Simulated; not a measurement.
# From PBEsol to G0W0: HfS2/PtSSe (heterobilayer), part 2 of 2

How far does one-shot GW move the PBEsol gap of HfS2/PtSSe (heterobilayer)?

PBEsol, then G0W0 on it, plane waves, PAW. Known limits of the many-body steps: finite bands, screening cutoff and k mesh; no spin-orbit coupling in G0W0; no spin polarisation.

So far. Step 2 (Bands along the symmetry lines): Over mesh and path the gap is 0.584 eV, from k = (0.133, 0.133, 0.000) to k = (0.500, 0.000, 0.000). The least direct gap found is 1.227 eV, at k = (0.250, 0.000, 0.000). The program's warnings for this run: xc potential rough in thin density. Step 3 (The quasiparticle correction): Over all 7 irreducible mesh points the G0W0 gap is 1.436 eV, from k = (0.167, 0.167, 0.000) to k = (0.000, -0.500, 0.000). The PBEsol gap of this run on the mesh is 0.603 eV.

### Step 4. Spin-orbit coupling in PBEsol

This run has two-component orbitals with spin-orbit coupling.

This step: DFT, PBEsol with spin-orbit coupling, plane waves, PAW; PAW set soft_1.

input.yaml

```yaml
crystal:
  lattice:
    - [3.5770838077, 0.0, 0.0]
    - [-1.7885419038, 3.0978454489, 0.0]
    - [0.0, 0.0, 40.7]
  atoms:
    - { symbol: Hf, position: [0.0, 0.0, 0.4278543638] }
    - { symbol: S, position: [0.3333333333, 0.6666666667, 0.4634121581] }
    - { symbol: S, position: [0.6666666667, 0.3333333333, 0.3922123307] }
    - { symbol: Pt, position: [0.6666666667, 0.3333333333, 0.5780899017] }
    - { symbol: S, position: [0.0, 0.0, 0.6077876693] }
    - { symbol: Se, position: [0.3333333333, 0.6666666667, 0.5450928994] }
  periodic: [true, true, false]
kpoints:
  mp_grid: { grid: [6, 6, 1] }
  band_path:
    path:
      - [0.0, 0.0, 0.0]
      - [0.5, 0.0, 0.0]
      - [0.3333333333, 0.3333333333, 0.0]
      - [0.1333333333, 0.1333333333, 0.0]
      - [0.25, 0.0, 0.0]
    npoints: 1
hamiltonian:
  xc: pbesol
  pseudopotentials: { kind: paw_fr, paw: { folder: soft_1 }, xc_functional: pbe }
scf:
  occupations: { method: fermi_dirac, width: 0.02 }
  n_extra_bands: 12
magnetization:
  noncollinear: true
  spin_orbit: true
output:
  eigenvalues: true
  write_density: true
  write_potential: true
  elf: true
  volumetric_format: npy
```

On the command line:

```
$ dft run input.yaml --threads 4 --pin off --max-ram 17510MiB --backend cpu --events-out ev --progress --plain --runs-dir out
```

Numbers of over 12 decimals in the logs are rounded to 6 here.

The log of the run:

```text
[...]
non-collinear run that drives no moment, with spin-orbit: no starting moment large enough to seed its density (crystal.atoms[].spin), no starting occupations that ask for one, no magnetisation constraint and no magnetic field, so the semilocal B_xc is pinned to zero
Crystal: 6 atoms, lattice volume = 451.007 Å³
Basis set: ecut = 420 eV, 8663 PW (Γ)
Bands: 90, of which v1, the nominal top of the filled ones, is band 78 counted from 1 (77 counted from 0)
Symmetry: 6 space group operations + 6 with time reversal
[...]
k-points: 7 of 36 (time reversal used)
Projection manifold: j_resolved (fully-relativistic pseudo-atomic orbitals)
[...]
SCF iter   1: F=—  HF=-36123.422273 eV  |F-HF|=—  |Δ(HF+E_count)|=         —  Δρ=4.05e-2  dr2=1.97e1  dr2_m=0.00e0 (ungated)  ethr=3.10e-3  |M|=0.00e0 ∫|m|=0.00e0 μB  |m|>n=0.0e0 m-floor=0.0e0 τ_xc=0.0e0  β_m=1.00  ⟨swp⟩=12.0  Hψ=4251  notcnv=0  defer=8
[...]
spin=Noncollinear: LDOS preconditioning applied to the charge; magnetization (m_x, m_y, m_z) channels mix plain (no charge-response kernel on spin).
SCF iter   2: F=—  HF=-36121.901397 eV  |F-HF|=—  |Δ(HF+E_count)|=    1.52e0  Δρ=2.09e-2  dr2=1.94e0  dr2_m=0.00e0 (ungated)  ethr=3.10e-3  |M|=0.00e0 ∫|m|=0.00e0 μB  |m|>n=0.0e0 m-floor=0.0e0 τ_xc=0.0e0  β_m=0.85  ⟨swp⟩=4.0  Hψ=1639  notcnv=0  defer=26
[...]
SCF iter  13: F=-36121.276716 eV  HF=-36121.276716 eV  |F-HF|=2.59e-8  |Δ(HF+E_count)|=   1.54e-7  Δρ=2.74e-6  dr2=3.13e-8  dr2_m=0.00e0 (ungated)  ethr=1.28e-10  |M|=0.00e0 ∫|m|=0.00e0 μB  |m|>n=0.0e0 m-floor=0.0e0 τ_xc=0.0e0  ⟨swp⟩=21.1  Hψ=3770  notcnv=0
SCF 1 converged in 13 iterations: F = -36121.276716 eV  dr2 = 3.13e-8
[...]
SCF converged after 13 iterations
Magnetization: |M| = 0.0000 μB,  M = (+0.0000, +0.0000, +0.0000) μB
Absolute magnetization: 0.0000 μB (∫|m|)
  site 0: m = (+0.0000, +0.0000, +0.0000) μB, |m| = 0.0000 μB  (R = 1.04 Å)
  site 1: m = (+0.0000, +0.0000, +0.0000) μB, |m| = 0.0000 μB  (R = 1.04 Å)
  site 2: m = (+0.0000, +0.0000, +0.0000) μB, |m| = 0.0000 μB  (R = 1.04 Å)
  site 3: m = (+0.0000, +0.0000, +0.0000) μB, |m| = 0.0000 μB  (R = 0.99 Å)
  site 4: m = (+0.0000, +0.0000, +0.0000) μB, |m| = 0.0000 μB  (R = 0.99 Å)
  site 5: m = (+0.0000, +0.0000, +0.0000) μB, |m| = 0.0000 μB  (R = 1.02 Å)
Free energy (F): -36121.276716 eV
[...]
Internal energy: -36121.276716 eV  (E = F + TS)
E sigma→0 (E₀):  -36121.276716 eV
Entropy (-TS):   -0.000000 eV (-0.000 meV/atom)
Fermi energy:    -5.721483 eV
[...]
--- Band table (eV; the first three rows and the last of 7) ---
  k-point 0: bands = [... 74 lower, -6.3490, -6.3490, -6.0745, -6.0745, -4.5717, -4.5717, -4.5411, -4.5411, ... 8 higher]
  k-point 1: bands = [... 74 lower, -6.2161, -6.1403, -6.0439, -6.0003, -4.7054, -4.6945, -4.2801, -4.2417, ... 8 higher]
  k-point 2: bands = [... 74 lower, -7.0012, -6.9627, -6.5575, -6.4762, -5.2814, -5.2705, -4.0519, -4.0111, ... 8 higher]
  k-point 6: bands = [... 74 lower, -7.0893, -6.9839, -6.9469, -6.7535, -4.4362, -4.4316, -3.9501, -3.8295, ... 8 higher]
```

Elapsed: 67 s, on 4 threads of Arm Neoverse V1, shared host; peak memory 2.9 GiB.

This step gave:

```
gap                             : 0.4746 eV
valence top at                  : k = (0.133, 0.133, 0.000)
conduction bottom at            : M
least direct gap                : 1.095 eV
cell height                     : 40.70 Å
thickness between outer atoms   : 8.774 Å
ionisation potential (top face) : 6.169 eV
electron affinity (top face)    : 5.694 eV
```

Over mesh and listed points the gap is 0.475 eV, from k = (0.133, 0.133, 0.000) to k = (0.500, 0.000, 0.000). The least direct gap found is 1.095 eV, at k = (0.250, 0.000, 0.000). PBEsol+SOC against PBEsol: 0.475 − 0.584 = −0.109 eV, with the same mesh, set of files (read in its fully relativistic form for the spin-orbit run) and cutoff, and both edges at the same k points. The spin-orbit run sees mesh and listed points alone, so its gap is an upper bound: the coupling can move an edge off these points, the more so as this crystal has no centre of inversion, and the change over the zone, its sign included where it is small, is not known. The program's warnings for this run: xc potential rough in thin density.

### Step 5. Side by side

Each gap is the least one over the points named; times are wall times on shared hosts, not benchmarks. A G0W0 time includes the run's own self-consistent start. Runs with listed points see these and the mesh alone, so an edge that moves elsewhere is missed. Rows marked * are further runs, not shown as steps, whose inputs differ from the G0W0 step on the same start in the columns given; solver thresholds can differ too. Symmetry makes (0.500, 0.000, 0.000) and (0.000, -0.500, 0.000) one point.

| level | mesh | files, cutoff | bands summed, screening | points | gap (eV) | valence top | conduction bottom | least direct gap (eV) | time |
| --- | --- | --- | --- | --- | --- | --- | --- | --- | --- |
| PBEsol | 6×6×1 | soft_1 PAW, 420 eV | - | mesh and path | 0.584 | (0.133, 0.133, 0.000) | (0.500, 0.000, 0.000) | 1.227 | 15 s |
| PBEsol+SOC | 6×6×1 | soft_1 PAW, 420 eV | - | mesh and listed points | 0.475 | (0.133, 0.133, 0.000) | (0.500, 0.000, 0.000) | 1.095 | 67 s |
| G0W0@PBEsol* | 6×6×1 | soft_1 PAW, 420 eV | 307, 41 eV | all 7 irreducible mesh points | 1.360 | (0.167, 0.167, 0.000) | (0.000, -0.500, 0.000) | 2.117 | 3.1 min |
| G0W0@PBEsol | 6×6×1 | soft_1 PAW, 420 eV | 704, 75 eV | all 7 irreducible mesh points | 1.436 | (0.167, 0.167, 0.000) | (0.000, -0.500, 0.000) | 2.167 | 20 min |

### Step 6. Summary of results

| Item | Value |
| --- | --- |
| PBEsol gap over mesh and path | 0.584 eV, from k = (0.133, 0.133, 0.000) to k = (0.500, 0.000, 0.000) |
| G0W0@PBEsol gap over all 7 irreducible mesh points | 1.436 eV, from k = (0.167, 0.167, 0.000) to k = (0.000, -0.500, 0.000) |
| PBEsol+SOC gap over mesh and listed points | 0.475 eV |
| GW settings | 6×6×1 mesh, 665 empty bands, screening to 75 eV, PAW set soft_1 files |
| known limits | finite bands, screening cutoff and k mesh; no spin-orbit coupling in G0W0; no spin polarisation |

**Reading.** Over all 7 irreducible mesh points the G0W0 gap is 1.436 eV, from k = (0.167, 0.167, 0.000) to k = (0.000, -0.500, 0.000). The PBEsol gap of this run on the mesh is 0.603 eV. The two states that bound the G0W0 gap lie that far apart at the start, so the correction of the gap is 1.436 − 0.603 = +0.833 eV. The valence state moves by −6.336 − (−6.089) = −0.247 eV and the conduction state by −4.900 − (−5.486) = +0.586 eV, on the run's own scale; with 307 bands the edge states move by +0.046 and +0.804 eV, so the split between the edges depends on the bands and cutoff. Over mesh and path, PBEsol puts the valence top at k = (0.133, 0.133, 0.000), where no G0W0 correction was computed. The G0W0 gap over the whole zone is therefore not known from this run; at its settings it can only be equal to or under the 1.436 eV found, and no correction is carried over from another point. For the start itself the gap is 0.584 eV over mesh and path and 0.603 eV on the mesh of the G0W0 run. From 307 bands and 41 eV to 704 bands and 75 eV the gap moves by 1.436 − 1.360 = +0.076 eV; bands and screening cutoff rise together, so their parts are not told apart. Two runs can't test a law of convergence, so the limit is not known. PBEsol+SOC against PBEsol: 0.475 − 0.584 = −0.109 eV, with the same mesh, set of files (read in its fully relativistic form for the spin-orbit run) and cutoff, and both edges at the same k points. The spin-orbit run sees mesh and listed points alone, so its gap is an upper bound: the coupling can move an edge off these points, the more so as this crystal has no centre of inversion, and the change over the zone, its sign included where it is small, is not known. What spin-orbit coupling does to the G0W0 levels was not computed, so no sum with the G0W0 gap is formed. For the G0W0 step: the program's warnings for this run: metallic iterate. For the further run with 307 bands on the 6×6×1 mesh, the program warns: metallic iterate. The G0W0 runs are scalar-relativistic. The runs have no spin polarisation, and the cell holds Pt; whether a magnetic state lies lower is not shown here. Where d states form a band edge, one-shot GW is known to depend on its start; the orbital character of the edges was not analysed here. No pair of G0W0 runs that differ in the mesh alone is shown (6×6×1 is a supercell whose nearest images lie 21 Å apart), so the error from the mesh is not known here. G0W0 is shown with one set of atomic data (soft_1 PAW), so the error from the files is not known here.

[Paths, hosts, dates, memory and timing lines, banners, echoed tables and standing remarks are left out of the program output.]

[Logs are printed without paths, hosts, clocks, repeated set-up lines and the standing remarks that a program may print on its own settings, such as how far it seeks lower states.]

[Runs of the session that timed out or met a known fault of the program may be left out.]

[Cells called generated may have been cut or substituted from an entry of the Crystallography Open Database or the Materials Project.]

[Hosts, paths, dates, database ids (printed as entryN), source tags and the programs' standing remarks are cut or masked in the printed files.]
